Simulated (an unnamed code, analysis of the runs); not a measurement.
# Scatterers in a Rh chain started as a zigzag, part 3 of 4

Wanted: T(E), conductance and thermopower of the chain with each of a few defects.

unnamed code; DFT RPBE, plane waves, PAW; relaxation of a chain's period (the session's first sound run).

So far, conductance of the lead as this run defines it (G₀): step 3 (bands of the perfect wire) 4.01.

## (5) Transmission

This step: DFT RPBE, plane waves, PAW; transmission of a junction in a chain (unnamed code).

The cell is now read as a scatterer between two semi-infinite leads, named by two sites one period apart. The scattering states in its self-consistent potential are matched to the leads' states at each energy. One point across is taken, as for a wire in vacuum.

File input.yaml:

```yaml
crystal:
  lattice:
    - [9.0, 0.0, 0.0]
    - [0.0, 7.5, 0.0]
    - [0.0, 0.0, 18.0499109622]
  atoms:
    - { symbol: Rh, position: [0.380537075, 0.5, 1.0e-10], spin: 1.23 }
    - { symbol: Rh, position: [0.619462925, 0.5, 0.0714285711], spin: 1.23 }
    - { symbol: Rh, position: [0.380537075, 0.5, 0.1428571431], spin: 1.23 }
    - { symbol: Rh, position: [0.619462925, 0.5, 0.2142857141], spin: 1.23 }
    - { symbol: Rh, position: [0.380537075, 0.5, 0.2857142861], spin: 1.23 }
    - { symbol: Rh, position: [0.619462925, 0.5, 0.3571428571], spin: 1.23 }
    - { symbol: Si, position: [0.4085382784, 0.5, 0.4299856497] }
    - { symbol: Rh, position: [0.6243733043, 0.5, 0.4986300229], spin: 0.76 }
    - { symbol: Rh, position: [0.380537075, 0.5, 0.5714285711], spin: 1.23 }
    - { symbol: Rh, position: [0.619462925, 0.5, 0.6428571431], spin: 1.23 }
    - { symbol: Rh, position: [0.380537075, 0.5, 0.7142857141], spin: 1.23 }
    - { symbol: Rh, position: [0.619462925, 0.5, 0.7857142861], spin: 1.23 }
    - { symbol: Rh, position: [0.380537075, 0.5, 0.8571428571], spin: 1.23 }
    - { symbol: Rh, position: [0.619462925, 0.5, 0.9285714286], spin: 1.23 }
magnetization:
  spin_polarized: true
kpoints:
  mp_grid: { grid: [1, 1, 7] }
scf:
  occupations: { method: fermi_dirac, width: 0.05 }
hamiltonian:
  xc: rpbe
output:
  transmission:
    e_range: [-2, 2]
    de: 0.035
    kmesh: [1, 1]
    reduced_basis: true
    leads: [[12, 0]]
  dos: { projected: true, e_range: [-4, 3] }
  write_potential: true
  write_density: true
  volumetric_format: npy
  elf: true
```

Run with:

```
> dft run input.yaml --threads 4 --pin off --max-ram 8192MiB --backend cpu --events-out ev --progress --plain --runs-dir out
```

Numbers of over 12 decimals in the logs are rounded to 6 here.

The log of the run:

```text
[...]
Crystal: 14 atoms, lattice volume = 1218.369 Å³
Basis set: ecut = 420 eV, 23847 PW (Γ)
Bands: 145, of which v1, the nominal top of the filled ones, is band 113 counted from 1 (112 counted from 0)
Symmetry: 2 space group operations
[...]
k-points: 4 of 7 (time reversal used)
[...]
Starting moments: Σ|m| = 15.52 μB on 13 of 14 sites
[...]
SCF iter   1: F=—  HF=-83949.878871 eV  |F-HF|=—  |Δ(HF+E_count)|=         —  Δρ=1.67e-2 (↑1.46e-2 ↓1.67e-2)  dr2=1.75e1  dr2_m=6.57e-1  M=15.945 μB ∫|m|=16.062 μB  β_m=0.30  ethr=3.10e-3  ⟨swp⟩=6.6  Hψ=4520  notcnv=0  defer=27
[...]
SCF iter  18: F=-83945.342679 eV  HF=-83945.342679 eV  |F-HF|=5.26e-8  |Δ(HF+E_count)|=   2.72e-8  Δρ=1.92e-6 (↑5.51e-7 ↓1.92e-6)  dr2=6.95e-8  dr2_m=9.84e-9  M=17.315 μB ∫|m|=17.678 μB  ethr=1.77e-11  ⟨swp⟩=11.8  Hψ=4733  notcnv=0
SCF 1 converged in 18 iterations: F = -83945.342679 eV  dr2 = 6.95e-8
[...]
transmission: 48 of 288 steps passed
transmission: 72 of 288 steps passed
[...]
transmission: 288 of 288 steps passed
WARN: The output density's exchange-correlation potential varies sharply where the density is thin. Do not read a vacuum level from v_tot or v_xc, or from such a field of the output density. On a cell that repeats whose density bears no net charge and no dipole along the vacuum's axis use v_es (v_loc + v_h of the components); under efield.dipole_correction with no amplitude use v_es + v_field, which holds any externa [...]
SCF converged after 18 iterations
Magnetization: 17.3148 μB (121.1574 up, 103.8426 down)
Absolute magnetization: 17.6770 μB (∫|ρ↑−ρ↓|, with the PAW one-centre terms)
[...]
Per-site moments (μB) at R_I (Å): [(1.183966, 1.034230), (1.212859, 1.034230), (1.241996, 1.034230), (1.178755, 1.034230), (1.028298, 1.034230), (0.768841, 0.952539), (-0.020696, 0.950412), (0.749574, 0.950412), (1.002880, 1.034230), (1.180874, 1.034230), (1.241996, 1.034230), (1.215800, 1.034230), (1.184720, 1.034230), (1.198753, 1.034230)]
Free energy (F): -83945.342679 eV
[...]
Internal energy: -83945.063515 eV  (E = F + TS)
E sigma→0 (E₀):  -83945.203097 eV
Entropy (-TS):   -0.279164 eV (-19.940 meV/atom)
Fermi energy:    -0.378702 eV
[...]
--- Band table (eV; the first three rows and the last of 8) ---
  k-point 0 ↑: bands = [... 109 lower, -1.0850, -1.0784, -1.0413, -1.0381, -0.9682, -0.9373, -0.9195, -0.8625, ... 28 higher]
  k-point 1 ↑: bands = [... 109 lower, -1.0855, -1.0640, -1.0453, -1.0321, -1.0086, -0.9366, -0.9169, -0.8790, ... 28 higher]
  k-point 2 ↑: bands = [... 109 lower, -1.0988, -1.0930, -1.0157, -0.9705, -0.9549, -0.9233, -0.8999, -0.7859, ... 28 higher]
  k-point 3 ↓: bands = [... 109 lower, -0.1547, -0.1083, -0.0765, -0.0262, 0.0516, 0.0979, 0.1009, 0.1233, ... 28 higher]
--- Transmission ---
  basis      : 595 plane waves across, 24 finite elements along
  points     : 1, standing for a mesh of 1 x 1
[...]
crystal 0  : Rh2, at the sites [12, 0], period 2.5786 Å, over 15.47 Å; its Hamiltonian steps by up to 22.8 meV
[...]
filled         : 11.0 meV over the level at which it is neutral
    channels       : 2.000000e0 up, 6.000000e0 down
[...]
junction   : crystal 0 to crystal 0, 0.64 to 16.12 Å
    transmission   : 9.329174e-1 up, 3.422203e0 down
    error estimate : 2.129939e-4 up, 6.710759e-4 down from the reduction of the transverse basis, at the most 1.005175e-2 at -0.810000 eV
    conductance    : 2.3533e14 S/m² at 300 K (2.3912e14 on every other energy)
    error estimate : 1.6 % from the energy spacing and 3.4 % from band edges of the leads and from resonances (wavevectors taken as independent; lower de), 0.0 % from the reduction of the transverse basis, 15.6 % from the steps of its leads' Hamiltonians or their offsets (lay more layers), 0.5 % from the distance to neutral
    resistance     : 1.9706e-3 Ω µm² beyond half of each lead's own
```

The job ended after 4.9 min (4 threads of Arm Neoverse V2, shared host; peak memory 3.9 GiB).

This step gave:

```yaml
energy_at_zero_smearing: -83945.2031 eV
total_moment: 17.31 μB
absolute_moment: 17.68 μB
transmission_at_the_energy_nearest_the_fermi_level_spin_up: 0.9329
transmission_at_the_energy_nearest_the_fermi_level_spin_down: 3.422
step_of_the_lead_s_hamiltonian: 22.8 meV
conductance_of_the_junction: 2.050 G₀
```

Table of transmission by energy, zero at the Fermi level:

```
energy (eV)  spin up  spin down
     -2.000     2.38      0.905
     -1.790     2.71      0.934
     -1.615     2.86       2.00
     -1.405     3.14       2.37
     -1.230     3.98       2.68
     -1.195     3.23       2.80
     -1.125     3.45       2.94
     -0.985     2.11       2.48
     -0.845     2.87       2.54
     -0.810     1.91       2.59
     -0.600     3.66       3.13
     -0.425     3.12       3.54
     -0.390     3.11       3.58
     -0.215     2.77       3.70
     -0.110     1.07       3.73
     -0.005    0.933       3.42
      0.205     1.67       2.49
      0.415     1.86       3.05
      0.485     1.78       3.19
      0.590     1.52       3.00
      0.800     1.35       2.32
      1.010     1.37       1.90
      1.185     1.37       1.98
      1.395     1.37       1.79
      1.605     1.33       1.33
      1.815     1.21       1.29
```

Open channels of the lead against energy, zero at the Fermi level:

```
energy (eV)  spin up  spin down
      -2.00        4          3
      -1.90        5          3
      -1.79        5          4
      -1.69        4          4
      -1.58        6          4
      -1.48        6          4
      -1.37        6          4
      -1.23        7          5
      -1.12        6          5
      -1.02        6          5
      -0.92        6          4
      -0.81        4          4
      -0.70        4          4
      -0.60        6          6
      -0.49        5          6
      -0.39        5          6
      -0.28        5          7
      -0.18        3          7
      -0.07        2          6
      -0.01        2          6
       0.07        2          6
       0.17        3          6
       0.28        3          6
       0.38        3          6
       0.48        3          6
       0.59        3          5
       0.69        2          5
       0.80        2          4
       0.91        2          4
       1.01        2          3
       1.11        2          3
       1.22        2          3
       1.36        2          3
       1.47        2          3
       1.57        2          2
       1.68        2          2
       1.78        2          2
       1.89        2          2
       1.99        2          2
```

Projected DOS an atom over height of the atomic layer and energy from the Fermi level. Layers: Rh Rh Rh Rh Rh Rh Si Rh Rh Rh Rh Rh Rh Rh (hydrogen named only where alone); broadened by a Gaussian of 0.15 eV, since few k-points sample the long cell.

Ten even steps from '0' (0.37 states/eV) to '9' (3.62 states/eV), each cell a mean:
```
00000060000000
00000030000000
11110101011111
33332202233333
66644303446666
55676404676555
66688506886665
77756607656777
87768809867788
76799707997677
77677606777777
56544606445655
55554506445555
44444405454445
44555414555444
44333414333443
22223314322222
22334403443223
44543303345444
44443303244444
33333303232333
12322201232211
```
Columns: height of the atomic layer (Å) from 1.8e-9 to 16.8; rows upwards: energy from the Fermi level (eV) from -3.98 to 1.47.

Site moment by atom:

```
atom  site moment (μB)
 Rh1              1.18
 Rh2              1.21
 Rh3              1.24
 Rh4              1.18
 Rh5              1.03
 Rh6              0.77
 Si7             -0.02
 Rh8              0.75
 Rh9              1.00
Rh10              1.18
Rh11              1.24
Rh12              1.22
Rh13              1.18
Rh14              1.20
```

Spin density in the ca plane at fractional y = 0.500, with atoms of Rh and Si within 0.2 Å of it.

Ten even steps from '0' (-0.01 e/Å³) to '9' (0.79 e/Å³), each cell a mean:
```
00000000000000000000000000000000000000000000
00000000000000000000000000000000000000000000
00000000000000000000000000000000000000000000
00000000000000000000000000000000000000000000
00000000000000000000000000000000000000000000
00111000011000001000010000011000001100001100
01342000232100003100131000023210024310012310
02696101485200246200255300148510158730037840
01574100365100251100114300146410037620025630
00131000121000010000001000012100002200001200
00000000000000000000000000000000000000000000
41000242000144100000000035200024200013310003
95101697200376200000000158300169720048830027
53001454100363100000000136300135420025420024
21000122000122000000000013100012200012210002
00000000000000000000000000000000000000000000
00000000000000000000000000000000000000000000
00000000000000000000000000000000000000000000
00000000000000000000000000000000000000000000
00000000000000000000000000000000000000000000
00000000000000000000000000000000000000000000
```
Columns run along c (18.0 Å), rows up along a (9.0 Å). Atoms in or near the plane, at fractional coordinates: Rh at (0.00, 0.38), Rh at (0.07, 0.62), Rh at (0.14, 0.38), Rh at (0.21, 0.62), Rh at (0.29, 0.38), Rh at (0.36, 0.62), Si at (0.43, 0.41), Rh at (0.50, 0.62), Rh at (0.57, 0.38), Rh at (0.64, 0.62), Rh at (0.71, 0.38), Rh at (0.79, 0.62), Rh at (0.86, 0.38), Rh at (0.93, 0.62).

Valence density in the ca plane at fractional y = 0.500, with atoms of Rh and Si within 0.2 Å of it. It is the smooth field of the valence electrons, not physical close to the nuclei.

Ten even steps from '0' (0 e/Å³) to '9' (13 e/Å³), each cell a mean:
```
00000000000000000000000000000000000000000000
00000000000000000000000000000000000000000000
00000000000000000000000000000000000000000000
00000000000000000000000000000000000000000000
00000000000000000000000000000000000000000000
00000000000000000000000000000000000000000000
00342000243000143100144200024200014310013410
01695101597200398300289400169610049720028930
01574000475100266200156300147410037610026720
00121000121000011000011000012100002100001200
00000000000000000000000000000000000000000000
42000242000143100000000034200024300013310013
94001596100497200000000169510059710038830027
73001475100376100000000157400047510027620016
20000121000011000000000012100012100001100001
00000000000000000000000000000000000000000000
00000000000000000000000000000000000000000000
00000000000000000000000000000000000000000000
00000000000000000000000000000000000000000000
00000000000000000000000000000000000000000000
00000000000000000000000000000000000000000000
```
Columns run along c (18.0 Å), rows up along a (9.0 Å). Atoms in or near the plane, at fractional coordinates: Rh at (0.00, 0.38), Rh at (0.07, 0.62), Rh at (0.14, 0.38), Rh at (0.21, 0.62), Rh at (0.29, 0.38), Rh at (0.36, 0.62), Si at (0.43, 0.41), Rh at (0.50, 0.62), Rh at (0.57, 0.38), Rh at (0.64, 0.62), Rh at (0.71, 0.38), Rh at (0.79, 0.62), Rh at (0.86, 0.38), Rh at (0.93, 0.62).

ELF in the ca plane at fractional y = 0.500, with atoms of Rh and Si within 0.2 Å of it. It is the smooth field of the valence electrons, not physical close to the nuclei.

Ten even steps from '0' (0.00) to '9' (0.92), each cell a mean:
```
00000000000000000000000000000000000000000000
00000000000000000000000000000000000000000000
00000000000000000000000000000000000000000000
10000000000011000011000011000000000000000000
11111111111111111111111111111111111111111111
22332222233222232122233322223322223322223322
33675323576322577422477522367632257642247752
25887424788523688633588732478742378852368873
24787323687422687523477632378742368752257862
22454222454222345445444322245422235432235532
33222333222233224665643233322233322233322223
75223576322576325633563367522257632246642236
87324787423788526756673588742378852368862258
86324787423687536988973478742378742368863257
54222464222355226999973245422246522235532235
21121121121121114899852112112212212112212211
00111111111000012567531000011111111100001100
00000000000000001233210000000000000000000000
00000000000000000000000000000000000000000000
00000000000000000000000000000000000000000000
00000000000000000000000000000000000000000000
```
Columns run along c (18.0 Å), rows up along a (9.0 Å). Atoms in or near the plane, at fractional coordinates: Rh at (0.00, 0.38), Rh at (0.07, 0.62), Rh at (0.14, 0.38), Rh at (0.21, 0.62), Rh at (0.29, 0.38), Rh at (0.36, 0.62), Si at (0.43, 0.41), Rh at (0.50, 0.62), Rh at (0.57, 0.38), Rh at (0.64, 0.62), Rh at (0.71, 0.38), Rh at (0.79, 0.62), Rh at (0.86, 0.38), Rh at (0.93, 0.62).

By hand: the program gives 2.3533 × 10^14 S/m² over the cell's cross-section of 67.50 Å² = 6.750 × 10^-19 m², so one cell conducts 1.588 × 10^-4 S. Divided by G0 = 2e²/h = 7.748 × 10^-5 S this is 2.05 G0, a resistance of 6.30 kΩ.

The conductance is 2.05 G₀, with 2 spin-up and 6 spin-down channels open in the lead. The lead's Hamiltonian steps by 22.8 meV, which the program lets pass, though it counts in the error estimate. The largest term of the program's error estimate is 16 %.

## (6) Landauer integrals

This step: Landauer integrals over the computed T(E), interpolated linearly between its energies (analysis of the runs above).

Conductance and thermopower are moments of T(E) over the thermal window; sliding the window along E stands for a gate that leaves T(E) rigid.

Numbers from this step:

```yaml
conductance_at_300_k_interpolated_from_t_e: 2.072 G₀
thermopower_at_300_k: 7.109 μV/K
lorenz_number_over_l0: 0.9882
spin_polarisation_of_the_transmission: -56.18 %
```

T(E) held rigid; rough near sharp steps of T(E). Conductance at 300 K against shift of the leads' level:

```
shift of the leads' level (eV)  conductance at 300 K (G₀)
                         -1.65                       2.26
                         -1.55                       2.54
                         -1.40                       2.77
                         -1.30                       2.97
                         -1.20                       3.10
                         -1.10                       2.99
                         -0.95                       2.37
                         -0.85                       2.53
                         -0.75                       2.58
                         -0.65                       3.11
                         -0.50                       3.25
                         -0.40                       3.33
                         -0.30                       3.35
                         -0.15                       2.83
                         -0.05                       2.15
                          0.05                       1.93
                          0.15                       1.84
                          0.30                       2.29
                          0.40                       2.43
                          0.50                       2.44
                          0.65                       1.99
                          0.75                       1.77
                          0.85                       1.86
                          0.95                       1.77
                          1.10                       1.66
                          1.20                       1.67
                          1.30                       1.64
                          1.40                       1.56
                          1.55                       1.35
                          1.65                       1.32
```

[end of part 3 of 4]

[Logs are printed without paths, hosts, clocks, repeated set-up lines and the standing remarks that a program may print on its own settings, such as how far it seeks lower states.]

[Hosts, paths, dates, database ids (printed as entryN), source tags and the programs' standing remarks are cut or masked in the printed files.]
